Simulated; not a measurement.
# NaTe3I (built on the sites of a database entry of KIO3): the cell at rest

Wanted: the relaxed cell of NaTe3I (built on the sites of a database entry of KIO3).

Method: DFT PBE+D4, scalar-relativistic, plane waves, PAW.

Most raw output is cut from this account.

The structure was built from a prototype and need not be the compound's stable phase.

### 1. Starting point

The structure is trigonal, space group R3m (No. 160). The conventional cell has a = 6.758 Å, b = 6.758 Å, c = 8.448 Å, α = 90.00°, β = 90.00°, γ = 120.00°. Nearest to Na lie 12 Te at 3.21 to 3.70 Å. Nearest to I lie 6 Te at 1.91 to 2.94 Å. Nearest to Te lie 2 I at 1.91 to 2.94 Å and 2 Te at 2.95 Å and 4 Na at 3.21 to 3.70 Å. Farther neighbours and most contacts between anions are not listed.

### 2. A coarse first look

First a cheap look: the gap decides the mesh and the occupations, the pressure tells how far the cell has to move.

input.yaml reads:

```yaml
crystal:
  lattice:
    - [3.37924, 1.95101, 2.81593]
    - [-3.37924, 1.95101, 2.81593]
    - [0.0, -3.90201, 2.81593]
  atoms:
    - { symbol: Na, position: [0.0093, 0.0093, 0.0093] }
    - { symbol: I, position: [0.5, 0.5, 0.5] }
    - { symbol: Te, position: [0.5442, 0.1072, 0.5442] }
    - { symbol: Te, position: [0.5442, 0.5442, 0.1072] }
    - { symbol: Te, position: [0.1072, 0.5442, 0.5442] }
kpoints:
  mp_grid: { grid: [6, 6, 6] }
hamiltonian:
  xc: pbe
  dispersion: d4
scf:
  occupations: { method: gaussian, width: 0.1 }
output:
  forces: true
  stress: true
  eigenvalues: true
```

Launch:

```console
$ dft run input.yaml --threads 8 --pin off --max-ram 14336MiB --backend cpu --events-out ev --progress --plain --runs-dir out
```

It took 2.4 s on 8 threads of Arm Neoverse V2, shared host; peak memory 0.55 GiB.

This step gave:

- pressure: 136.8 GPa
- volume per atom: 22.28 Å³
- gap on the k-mesh: 0.07492 eV
- direct gap on mesh: 0.07492 eV

The coarse mesh shows a gap of 0.07 eV and a pressure of 136.8 GPa.

### 3. Bringing the structure to rest

The cell and atoms are relaxed, since residual forces and stress would shift the frequencies.

input.yaml reads:

```yaml
crystal:
  lattice:
    - [4.2664316559, 2.4632273416, 3.1706580485]
    - [-4.2664316559, 2.4632273416, 3.1706580485]
    - [0.0, -4.9264490534, 3.1706624223]
  atoms:
    - { symbol: Na, position: [0.0302885252, 0.0302885252, 0.0302885252] }
    - { symbol: I, position: [0.7226033174, 0.7226033174, 0.7226033174] }
    - { symbol: Te, position: [0.4281399664, 0.0957282247, 0.4281399664] }
    - { symbol: Te, position: [0.4281399664, 0.4281399664, 0.0957282247] }
    - { symbol: Te, position: [0.0957282247, 0.4281399664, 0.4281399664] }
kpoints:
  mp_grid: { grid: [6, 6, 6] }
hamiltonian:
  xc: pbe
  dispersion: d4
scf:
  occupations: { method: gaussian, width: 0.01 }
output:
  forces: true
  stress: true
  eigenvalues: true
  write_density: true
  write_potential: true
  elf: true
  volumetric_format: npy
relax:
  adjacent_minimum: "off"
  f_tol: 0.005
  max_steps: 80
  cell: { stress_tol: 0.05 }
```

Elapsed: 16 s, on 8 threads; peak memory 0.8 GiB.

Relaxation path:

```tsv
step	energy less that of the first step (eV)	largest force component (eV/Å)	pressure (GPa)	volume (Å³)
1	0.0000	0.0183	0.01	199.93
2	-0.0002	0.0090	0.01	200.17
3	-0.0002	0.0039	-0.01	200.45
4*	-0.0003	0.0039	-0.01	200.45
```

Relaxation steps marked * repeat the geometry before them on a plane-wave basis chosen anew for their cell, so energy and pressure can jump there.

The run keeps the 6 symmetry operations that it works with, so distortions that break them were not tested.

```tsv
conventional cell, symmetrised	before	after	change
a (Å)	8.533	8.551	+0.2 %
b (Å)	8.533	8.551	+0.2 %
c (Å)	9.512	9.496	-0.2 %
volume (Å³/atom)	39.99	40.09	+0.3 %
```

Final coordinates:

```xyz
5
Lattice="4.2756 2.4685 3.1653 -4.2756 2.4685 3.1653 0.0000 -4.9371 3.1653" Properties=species:S:1:pos:R:3 pbc="T T T"
Na    0.0000    0.0000    0.2887
I     0.0000    0.0000    6.8633
Te    1.4177   -0.8185    3.0125
Te    0.0000    1.6370    3.0125
Te   -1.4177   -0.8185    3.0125
```

This step gave:

* pressure: -0.01156 GPa
* gap on the k-mesh: 0.1726 eV
* volume per atom: 40.09 Å³
* direct gap on mesh: 0.7361 eV

Electrostatic potential energy in the ac plane of the cell as run, not the conventional one, at fractional y = 0.428, with atoms of Te within 0.2 Å of it. With pseudopotentials it is smooth inside the atoms' cores, unlike the true potential.

Values in eV, 16 rows by 16 columns, each cell a mean:
```
  9   9   9   7   1  -9 -13 -13  -9   1   6   8   9   9   9   9
  9   9   9   8   7   4   0   0   3   6   8   9   9   9   9   9
  9   9   9   9   9   8   7   7   8   8   9   9   9   9   9   9
  9   9   9   9   9   9   9   9   9   9   9   9   9   9   9   9
  8   7   7   8   9   9  10  10  10   9   9   9   9   9   9   8
  3   1   1   4   7   9  10  10  10  10   9   9   9   9   8   6
 -9 -12 -12  -7   3   7   9   9  10  10  10   9   9   8   6   1
 -7  17  12  -9  -6   5   8   9   9  10  10  10   9   8   3  -9
 21  41  39   5 -10   3   7   8   9   9  10  10   9   7   0 -13
 19  40  35  -1  -9   3   6   7   8   9  10  10   9   7   0 -13
 -7   7   0 -12  -4   3   3   3   5   7   9   9   9   8   4  -9
 -7 -11 -10  -4   0  -4  -9 -10  -6   3   7   9   9   9   7   1
  4   3   3   3  -4 -12  -1   5  -9  -7   4   8   9   9   8   7
  8   8   7   3 -10   0  35  39  12 -12   1   7   9   9   9   9
  9   9   8   3 -11   7  40  41  17 -12   1   7   9   9   9   9
  9   9   8   4  -7  -7  19  21  -7  -9   3   8   9   9   9   9
```
Columns run along a (5.9 Å; values clipped at the 3rd and 97th percentile), rows up along c (5.9 Å). Atoms in or near the plane, at fractional coordinates: Te at (0.43, 0.10), Te at (0.10, 0.43).

ELF in the ac plane of the cell as run, not the conventional one, at fractional y = 0.428, with atoms of Te within 0.2 Å of it. It is the smooth field of the valence electrons, not physical close to the nuclei.

Values, 16 rows by 16 columns, each cell a mean:
```
0.03 0.15 0.47 0.74 0.75 0.63 0.53 0.50 0.51 0.48 0.29 0.11 0.05 0.04 0.02 0.01
0.02 0.06 0.25 0.55 0.73 0.75 0.67 0.59 0.46 0.26 0.13 0.11 0.14 0.13 0.07 0.02
0.02 0.03 0.07 0.17 0.33 0.45 0.45 0.34 0.18 0.12 0.16 0.26 0.33 0.28 0.13 0.04
0.07 0.12 0.13 0.10 0.08 0.09 0.10 0.08 0.07 0.13 0.28 0.42 0.45 0.33 0.14 0.05
0.27 0.45 0.50 0.41 0.23 0.08 0.04 0.03 0.06 0.15 0.30 0.43 0.42 0.26 0.11 0.11
0.53 0.64 0.69 0.71 0.57 0.26 0.07 0.03 0.04 0.10 0.21 0.30 0.28 0.16 0.13 0.29
0.53 0.52 0.55 0.63 0.67 0.44 0.14 0.05 0.04 0.06 0.10 0.15 0.13 0.12 0.26 0.48
0.39 0.20 0.23 0.44 0.57 0.48 0.19 0.08 0.05 0.04 0.04 0.06 0.07 0.18 0.46 0.51
0.16 0.04 0.04 0.26 0.46 0.43 0.21 0.11 0.08 0.05 0.03 0.03 0.08 0.34 0.59 0.50
0.18 0.03 0.06 0.27 0.41 0.39 0.26 0.21 0.19 0.14 0.07 0.04 0.10 0.45 0.67 0.53
0.42 0.25 0.27 0.38 0.46 0.45 0.39 0.43 0.48 0.44 0.26 0.08 0.09 0.45 0.75 0.63
0.61 0.50 0.46 0.50 0.54 0.46 0.41 0.46 0.57 0.67 0.57 0.23 0.08 0.33 0.73 0.75
0.69 0.59 0.53 0.55 0.50 0.38 0.27 0.26 0.44 0.63 0.71 0.41 0.10 0.17 0.55 0.74
0.48 0.42 0.44 0.53 0.46 0.27 0.06 0.04 0.23 0.55 0.69 0.50 0.13 0.07 0.25 0.47
0.19 0.24 0.42 0.59 0.50 0.25 0.03 0.04 0.20 0.52 0.64 0.45 0.12 0.03 0.06 0.15
0.07 0.19 0.48 0.69 0.61 0.42 0.18 0.16 0.39 0.53 0.53 0.27 0.07 0.02 0.02 0.03
```
Columns run along a (5.9 Å), rows up along c (5.9 Å). Atoms in or near the plane, at fractional coordinates: Te at (0.43, 0.10), Te at (0.10, 0.43).

Valence density in the ac plane of the cell as run, not the conventional one, at fractional y = 0.428, with atoms of Te within 0.2 Å of it. It is the smooth field of the valence electrons, not physical close to the nuclei.

Ten steps, logarithmic in the rise over the least value, from '0' (0 e/Å³) to '9' (14 e/Å³), each cell a mean:
```
0001234432100000
0000122211000000
0000011100000000
0000000000000000
0010000000000000
1222100000000001
3443210000000012
6775310000000013
8997321000000124
8996321100000124
5764322211000123
3333233332100012
1222346753200001
0112369974210000
0012379974200000
0001358863100000
```
Columns run along a (5.9 Å), rows up along c (5.9 Å). Atoms in or near the plane, at fractional coordinates: Te at (0.43, 0.10), Te at (0.10, 0.43).

In this step the volume went from 39.99 to 40.09 Å³/atom.

### 4. Relaxing to small forces for the phonons

Phonons need a cell at rest on their own settings, so the relaxation is repeated with tight tolerances on forces and stress, using the mesh and the filling of the phonon run that follows.

input.yaml, the sections that differ from step 3:

```yaml
crystal:
  lattice:
    - [4.2756147797, 2.4685292175, 3.1652695127]
    - [-4.2756147797, 2.4685292175, 3.1652695127]
    - [0.0, -4.9370528146, 3.1652738958]
  atoms:
    - { symbol: Na, position: [0.0303979836, 0.0303979836, 0.0303979836] }
    - { symbol: I, position: [0.7227710563, 0.7227710563, 0.7227710563] }
    - { symbol: Te, position: [0.4277667421, 0.0961974762, 0.4277667421] }
    - { symbol: Te, position: [0.4277667421, 0.4277667421, 0.0961974762] }
    - { symbol: Te, position: [0.0961974762, 0.4277667421, 0.4277667421] }
relax:
  adjacent_minimum: "off"
  f_tol: 0.001
  max_steps: 60
  cell: { stress_tol: 0.01 }
# kpoints, hamiltonian, scf, output: as in step 3
```

The job ended after 16 s (8 threads; peak memory 0.79 GiB; 2 min of CPU time).

Little changed from the start: no atom moved by 0.005 Å and no cell edge by 0.1 %.

Numbers from this step:

| Property | Result |
| --- | --- |
| pressure | -3.80e-4 GPa |
| volume per atom | 40.07 Å³ |
| direct gap on mesh | 0.7357 eV |

Electrostatic potential energy in the ac plane of the cell as run, not the conventional one, at fractional y = 0.428, with atoms of Te within 0.2 Å of it. With pseudopotentials it is smooth inside the atoms' cores, unlike the true potential.

Ten even steps from '0' (-13 eV) to '9' (41 eV), each cell a mean:
```
4443200002334444
4444332233344444
4444433334444444
4444444444444444
3333444444444443
2112334444444433
0100234444444331
3982033444444320
7993023344444320
2750133333444320
0001221123344432
3222200101334433
3333018940234444
4432039950234444
4433116610334444
```
Columns run along a (5.9 Å; values clipped at the 3rd and 97th percentile), rows up along c (5.9 Å). Atoms in or near the plane, at fractional coordinates: Te at (0.43, 0.10), Te at (0.10, 0.43).

Valence density in the ac plane of the cell as run, not the conventional one, at fractional y = 0.428, with atoms of Te within 0.2 Å of it. It is the smooth field of the valence electrons, not physical close to the nuclei.

Values in e/Å³, 15 rows by 16 columns, each cell a mean:
```
 0  0  0  0  0  1  1  1  1  0  0  0  0  0  0  0
 0  0  0  0  0  0  0  0  0  0  0  0  0  0  0  0
 0  0  0  0  0  0  0  0  0  0  0  0  0  0  0  0
 0  0  0  0  0  0  0  0  0  0  0  0  0  0  0  0
 0  0  0  0  0  0  0  0  0  0  0  0  0  0  0  0
 0  0  0  0  0  0  0  0  0  0  0  0  0  0  0  0
 1  2  2  1  0  0  0  0  0  0  0  0  0  0  0  0
 4 10  9  3  1  0  0  0  0  0  0  0  0  0  0  1
 7 15 12  4  1  0  0  0  0  0  0  0  0  0  0  1
 3  7  5  2  0  0  0  0  0  0  0  0  0  0  0  1
 1  1  1  1  0  0  0  0  0  0  0  0  0  0  0  0
 0  0  0  0  0  1  2  2  1  0  0  0  0  0  0  0
 0  0  0  0  1  3  9 11  4  1  0  0  0  0  0  0
 0  0  0  0  1  4 13 15  6  1  0  0  0  0  0  0
 0  0  0  0  1  2  6  6  2  1  0  0  0  0  0  0
```
Columns run along a (5.9 Å), rows up along c (5.9 Å). Atoms in or near the plane, at fractional coordinates: Te at (0.43, 0.10), Te at (0.10, 0.43).

ELF in the ac plane of the cell as run, not the conventional one, at fractional y = 0.428, with atoms of Te within 0.2 Å of it. It is the smooth field of the valence electrons, not physical close to the nuclei.

Ten even steps from '_' (0.01) to '@' (0.77), each cell a mean:
```
__..**@@@@%%********--..________
____::**@@@@%%##++::........____
______..--====--....::--==--..__
....::..__________..--++++==..__
==##%%##==..______..--++==::....
####%%@@%%==..______::--::....==
**++++##%%**::________......==**
--____==**++::..__________--****
..____--++++::....________++%%**
--....==++++======--..__..**@@##
##++++++****++**##%%**::__==@@@@
@@##**##**++====**%%@@==..::##@@
**++++**++--____--##@@**..__--**
::--++##**::____::**%%++..____..
__::**%%##++::..==****--________
```
Columns run along a (5.9 Å), rows up along c (5.9 Å). Atoms in or near the plane, at fractional coordinates: Te at (0.43, 0.10), Te at (0.10, 0.43).

The largest force component left is 0.57 meV/Å and the pressure is 0.000 GPa, within the tolerances set. The cell now holds 40.07 Å³/atom.

### 5. Results

```json
{
 "space group after relaxation (within 0.01 Å)": "R3m",
 "lattice constant a": "8.550 Å",
 "lattice constant b": "8.550 Å",
 "lattice constant c": "9.494 Å",
 "volume per atom": "40.1 Å³",
 "gap on the k-mesh": "0.173 eV"
}
```

**Reading.** The largest force component left is 0.57 meV/Å and the pressure is 0.000 GPa, within the tolerances set. The cell now holds 40.07 Å³/atom. The relaxation keeps the symmetry of its start, so it says nothing on stability against lower symmetry. Spin-orbit coupling is left out, which can matter for the heavy elements here. The starting cell was built on a prototype and not taken from a measurement, so the phase need not exist.

[Logs are printed without paths, hosts, clocks, repeated set-up lines and the standing remarks that a program may print on its own settings, such as how far it seeks lower states.]

[Hosts, paths, dates, database ids (printed as entryN), source tags and the programs' standing remarks are cut or masked in the printed files.]
